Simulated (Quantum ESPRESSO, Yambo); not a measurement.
# A GW chain in Yambo: BaIBr (1T monolayer (Janus)), part 2 of 3

Aim: the G0W0 gap of BaIBr (1T monolayer (Janus)) on PBE, step by step.

Quantum ESPRESSO 7.5 and Yambo 5.3.0; PBE and many-body steps on it, plane waves. Known limits of the many-body steps: not at the basis limit; no spin-orbit coupling.

So far. Step 2 (Ground state): The gap is indirect, with the least direct gap 0.08 eV higher. Step 3 (Bands along the symmetry lines): The gap is 4.504 eV, −0.010 eV from the run before at this level.

## (4) Empty states on the mesh, 6×6×1 mesh, 114 bands

Level of this step: DFT, PBE, plane waves, norm-conserving pseudopotentials (Quantum ESPRESSO).

The sums over transitions need many empty states on a uniform mesh; this step solves for them.

The input, pw.in:

```
&control
  calculation = 'nscf'
  prefix = 'x'
  outdir = 'o'
  pseudo_dir = 'pseudo'
/
&system
  ibrav = 0
  nat = 3
  ntyp = 3
  ecutwfc = 76.0
  nbnd = 114
  force_symmorphic = .true.
/
&electrons
  conv_thr = 1e-9
  electron_maxstep = 80
  diago_full_acc = .true.
  diago_thr_init = 5e-6
/
ATOMIC_SPECIES
  Ba 137.33 Ba.upf
  Br 79.904 Br.upf
  I 126.9 I.upf
CELL_PARAMETERS angstrom
  5.0656416048 -0.0000000002 0.0000000000
  -2.5328208022 4.3869743163 0.0000000000
  0.0000000000 0.0000000000 17.0000000000
ATOMIC_POSITIONS crystal
  Ba 0.0000000000 0.0000000000 0.5079874814
  Br 0.3333333333 0.6666666667 0.5940382763
  I 0.6666666667 0.3333333333 0.3979742423
K_POINTS automatic
  6 6 1 0 0 0
```

Started as:

```
$ OMP_NUM_THREADS=1 mpirun -n 4 pw.x -nk 4 -in pw.in > pw.out
```

The log of the run:

```text
[banner, memory and clock lines left out]
Program PWSCF v.7.5 starts

     Atomic positions and unit cell read from directory:
     o/x.save/

     Message from routine setup:
     using ibrav=0 with symmetry is DISCOURAGED, use correct ibrav instead

     G-vector sticks info

     bravais-lattice index     =            0
     lattice parameter (alat)  =       9.5727  a.u.
     unit-cell volume          =    2549.4416 (a.u.)^3
     number of atoms/cell      =            3
     number of atomic types    =            3
     number of electrons       =        52.00
     number of Kohn-Sham states=          114
     kinetic-energy cutoff     =      76.0000  Ry
     charge density cutoff     =     304.0000  Ry
     Exchange-correlation= PBE
                           (   1   4   3   4   0   0   0)

     celldm(1)=   9.572675  celldm(2)=   0.000000  celldm(3)=   0.000000
     celldm(4)=   0.000000  celldm(5)=   0.000000  celldm(6)=   0.000000

     crystal axes: (cart. coord. in units of alat)
               a(1) = (   1.000000  -0.000000   0.000000 )
               a(2) = (  -0.500000   0.866025   0.000000 )
               a(3) = (   0.000000   0.000000   3.355942 )

     reciprocal axes: (cart. coord. in units 2 pi/alat)
               b(1) = (  1.000000  0.577350 -0.000000 )
               b(2) = (  0.000000  1.154701 -0.000000 )
               b(3) = ( -0.000000 -0.000000  0.297979 )
     Pseudo is Norm-conserving + core correction, Zval = 10.0
     Generated using ONCVPSP code by D. R. Hamann
     Using radial grid of 1958 points,  6 beta functions with:
     Pseudo is Norm-conserving + core correction, Zval = 17.0
     Generated using ONCVPSP code by D. R. Hamann
     Using radial grid of 1098 points,  6 beta functions with:
     Pseudo is Norm-conserving + core correction, Zval = 25.0
     Generated using ONCVPSP code by D. R. Hamann
     Using radial grid of 1188 points,  8 beta functions with:
     Ba               10.00   137.33000     Ba( 1.00)
     Br               17.00    79.90400     Br( 1.00)
     I                25.00   126.90000     I ( 1.00)

      6 Sym. Ops. (no inversion) found

   Cartesian axes

     site n.     atom                  positions (alat units)
         1        Ba     tau(   1) = (   0.0000000   0.0000000   1.7047766  )
         2        Br     tau(   2) = (  -0.0000000   0.5773503   1.9935581  )
         3        I      tau(   3) = (   0.5000000   0.2886751   1.3355785  )

     number of k points=     7
                       cart. coord. in units 2pi/alat
        k(    1) = (   0.0000000   0.0000000   0.0000000), wk =   0.0555556
        k(    2) = (   0.0000000   0.1924501   0.0000000), wk =   0.3333333
        k(    3) = (   0.0000000   0.3849002   0.0000000), wk =   0.3333333
        k(    4) = (  -0.0000000  -0.5773503   0.0000000), wk =   0.1666667
        k(    5) = (   0.1666667   0.2886751   0.0000000), wk =   0.3333333
        k(    6) = (   0.1666667   0.4811252   0.0000000), wk =   0.6666667
        k(    7) = (   0.3333333   0.5773503   0.0000000), wk =   0.1111111

     Dense  grid:   228371 G-vectors     FFT dimensions: (  54,  54, 180)

     The potential is recalculated from file :
     o/x.save/charge-density

     Starting wfcs are   27 randomized atomic wfcs +   87 random wfcs

     Band Structure Calculation

     End of band structure calculation

          k = 0.0000 0.0000 0.0000 ( 28499 PWs)   bands (ev):

  -176.2907-123.1506-123.1506-123.1457 -61.8771 -61.8771 -61.8516 -61.8516
   -61.8426 -45.5420 -45.5420 -45.5391 -45.5391 -45.5373 -29.1698 -15.9824
   -14.4185 -14.2975 -14.2975 -13.0655  -4.3255  -4.2828  -4.2828  -3.1979
    -3.0549  -3.0549   1.5351   1.9442   1.9442   2.5146   2.9901   3.5947
[...]
[... 3 further rows ...]
[...]
21.3427  21.5788

          k = 0.0000 0.1925 0.0000 ( 28557 PWs)   bands (ev):

  -176.2907-123.1507-123.1507-123.1457 -61.8771 -61.8771 -61.8516 -61.8516
[...]
[... 3 further rows ...]
[...]
21.6954  21.9220

          k = 0.0000 0.3849 0.0000 ( 28555 PWs)   bands (ev):

  -176.2907-123.1507-123.1507-123.1457 -61.8771 -61.8771 -61.8516 -61.8516
[...]
14.6505  14.6848  14.8943  15.2851  15.2925  15.5152  15.8519  15.9196
     [... 3 further rows ...]
    20.1516  20.1631  20.3598  20.3925  20.5900  20.6996  21.0662  21.1265
    21.3396  21.4103

          k =-0.0000-0.5774 0.0000 ( 28574 PWs)   bands (ev):

     [... further k-points ...]

     highest occupied, lowest unoccupied level (ev):    -3.0549    1.4487

     XML data file, pseudopotentials, collected wavefunctions
```

Wall time 93 s (4 MPI ranks of Arm Neoverse V1, shared host); peak memory 1.6 GiB; 6.1 min of CPU time.

Numbers from this step:

| Item | Value |
| --- | --- |
| gap | 4.504 eV |
| k of the valence top | 0, 0, 0 |
| k of the conduction bottom | 0, -0.5, 0 |
| least direct gap | 4.590 eV |
| k points computed | 7 |
| lowest point of the top converged band, above the valence top | 24.44 eV |

On this mesh the gap is 4.504 eV.

## (5) Conversion and set-up

This step: Yambo 5.3.0; conversion and set-up on PBE, plane waves, norm-conserving pseudopotentials.

The states are converted to the many-body program's format and the q mesh is built.

Started as:

```
$ (cd o/x.save; p2y > p2y.log; mv SAVE ../..); yambo > setup.log
```

The log of the run:

```text
 Yambo, version 5.3.0

 [02] CORE Variables Setup
 =========================

  [02.01] Unit cells
  ==================

  Cell kind             :  HCP
  Atoms in the cell     :  Ba  Br  I
  number of Ba atoms    :  1
  number of Br atoms    :  1
  number of I  atoms    :  1

  List of atomic masses
  Mass of Ba    :  137.3300
  Mass of Br    :  79.90400
  Mass of I     :  126.9000

  List of atomic coordinates    : [cc]
  Ba1       :   0.00000   0.00000  16.31927  order 1
  Br1       : -0.22667E-09   5.5268       19.084      order 2
  I1       :   4.78634   2.76339  12.78506  order 3

  Alat factors          :   9.57268   8.29018  32.12534 [a.u.]
  Direct lattice volume :   2549.44    [a.u.]
  Direct lattice vectors:  A[ 1 ]  A[ 2 ]  A[ 3 ]
   A[ 1 ]:   1.0000     -0.45590E-10   0.0000      [iru]
    9.5727     -0.37795E-09   0.0000      [cc]
   A[ 2 ]: -0.500000  1.000000  0.000000  [iru]
  -4.786338  8.290180  0.000000  [cc]
   A[ 3 ]:  0.000000  0.000000  1.000000  [iru]
    0.00000   0.00000  32.12534  [cc]

  Recip. lattice volume :  0.097296 [a.u.]
  Recip. lattice vectors:  B[ 1 ]  B[ 2 ]  B[ 3 ]
   B[ 1 ]:  1.000000  0.500000  0.000000  [iku]
   0.656367  0.378953 -0.000000  [cc]
   B[ 2 ]:  0.45590E-10   1.0000       0.0000      [iku]
   0.29923E-10  0.75791      -0.0000      [cc]
   B[ 3 ]:  0.000000  0.000000  1.000000  [iku]
  -0.000000 -0.000000  0.195583  [cc]

  [02.02] Symmetries
  ==================

  Inversion symmetry    : yes
  Spatial inversion     : no
  Inversion index       :   7
  K-space Time-reversal : yes
  Magnetic symmetries   : no
  Time-reversal derived K-space symmetries:   7  12
  Group table correct   : yes
  Symmetries units      :  [cc]

   [S  1]:   1.0000     -0.43786E-26   0.0000      0.46786E-17   1.0000       0.0000       0.0000       0.0000       1.0000
   [S  2]: -0.500000  0.866025  0.000000 -0.866025 -0.500000  0.000000  0.000000  0.000000  1.000000
   [S  3]: -0.500000 -0.866025  0.000000  0.866025 -0.500000  0.000000  0.000000  0.000000  1.000000
   [S  4]:  -1.0000      0.78963E-10   0.0000      0.91179E-10   1.0000       0.0000       0.0000       0.0000       1.0000
   [S  5]:  0.500000  0.866025  0.000000  0.866025 -0.500000  0.000000  0.000000  0.000000  1.000000
   [S  6]:  0.500000 -0.866025  0.000000 -0.866025 -0.500000  0.000000  0.000000  0.000000  1.000000
   [S* 7]:  -1.0000      0.43786E-26  -0.0000     -0.46786E-17  -1.0000      -0.0000      -0.0000      -0.0000      -1.0000
   [S* 8]:  0.500000 -0.866025 -0.000000  0.866025  0.500000 -0.000000 -0.000000 -0.000000 -1.000000
   [S* 9]:  0.500000  0.866025 -0.000000 -0.866025  0.500000 -0.000000 -0.000000 -0.000000 -1.000000
   [S*10]:   1.0000     -0.78963E-10  -0.0000     -0.91179E-10  -1.0000      -0.0000      -0.0000      -0.0000      -1.0000
   [S*11]: -0.500000 -0.866025 -0.000000 -0.866025  0.500000 -0.000000 -0.000000 -0.000000 -1.000000
[...]
K/Q-points units:
  rlu = crystal or reduced units; cc = cartesian coordinates; iku = interal k-units

  K [1]          [rlu]:  0.000000  0.000000  0.000000
         WF components:  28499
  K [2]          [rlu]:  0.58901E-26  0.16667       0.0000
         WF components:  28557
  K [3]          [rlu]:  0.52098E-26  0.33333       0.0000
         WF components:  28555
  K [4]          [rlu]: -0.11100E-25 -0.50000       0.0000
         WF components:  28574
  K [5]          [rlu]:  0.166667  0.166667  0.000000
         WF components:  28525
  K [6]          [rlu]:  0.166667  0.333333  0.000000
         WF components:  28520
  K [7]          [rlu]:  0.333333  0.333333  0.000000
         WF components:  28443

  [02.05] Energies & Occupations
  ==============================

  [X] === General ===
  [X] Electronic Temperature                        :  0.000000  0.000000 [eV K]
  [X] Bosonic    Temperature                        :  0.000000  0.000000 [eV K]
  [X] Finite Temperature mode                       : no
  [X] El. density                                   :  0.13764E+24 [cm-3]
  [X] Fermi Level                                   : -3.054907 [eV]

  [X] === Gaps and Widths ===
  [X] Conduction Band Min                           :  4.503624 [eV]
  [X] Valence Band Max                              :  0.000000 [eV]
  [X] Filled Bands                                  :  26
  [X] Empty Bands                                   :   27  114
  [X] Direct Gap                                    :  4.590035 [eV]
  [X] Direct Gap localized at k                     :  1
  [X] Indirect Gap                                  :  4.503624 [eV]
  [X] Indirect Gap between kpts                     :   1   4
  [X] Last valence band width                       :  0.210049 [eV]
  [X] 1st conduction band width                     :  0.677979 [eV]

  E @ K [1]:  [eV]
  -173.2357 -120.0957 -120.0957 -120.0908  -58.8222  -58.8222  -58.7967  -58.7967
[...]
occ @ K [1]
[...]
E @ K [2]:  [eV]
[...]
occ @ K [2]
[...]
E @ K [3]:  [eV]
[...]
occ @ K [3]
[...]
E @ K [4]:  [eV]
[...]
occ @ K [4]
[...]
E @ K [5]:  [eV]
[...]
occ @ K [5]
[...]
E @ K [6]:  [eV]
[...]
occ @ K [6]
[...]
E @ K [7]:  [eV]
[...]
occ @ K [7]
[...]
0.000000  0.000000  0.000000  0.000000  0.000000  0.000000  0.000000  0.000000
   0.000000  0.000000  0.000000  0.000000  0.000000  0.000000  0.000000  0.000000

 [03] Transferred momenta grid and indexing
 ==========================================

 IBZ Q-points                                      :   7
 BZ  Q-points                                      :   36

 K/Q-points units:
 rlu = crystal or reduced units; cc = cartesian coordinates; iku = interal k-units

 Q [1]          [rlu]:  0.000000  0.000000  0.000000
 Q [2]          [rlu]:  0.90040E-18  0.16667       0.0000
 Q [3]          [rlu]:  0.18008E-17  0.33333       0.0000
 Q [4]          [rlu]: -0.27012E-17 -0.50000       0.0000
 Q [5]          [rlu]:  0.166667  0.166667  0.000000
 Q [6]          [rlu]:  0.166667  0.333333  0.000000
 Q [7]          [rlu]:  0.333333  0.333333  0.000000

  [03.01] X indexes
  =================

   [03.01.01] Sigma indexes
   ========================

 [06] Game Over & Game summary
```

[end of part 2 of 3]

[Paths, hosts, dates, memory and timing lines, banners, echoed tables and standing remarks are left out of the program output.]

[Logs are printed without paths, hosts, clocks, repeated set-up lines and the standing remarks that a program may print on its own settings, such as how far it seeks lower states.]

[Runs of the session that timed out or met a known fault of the program may be left out.]

[Hosts, paths, dates, database ids (printed as entryN), source tags and the programs' standing remarks are cut or masked in the printed files.]
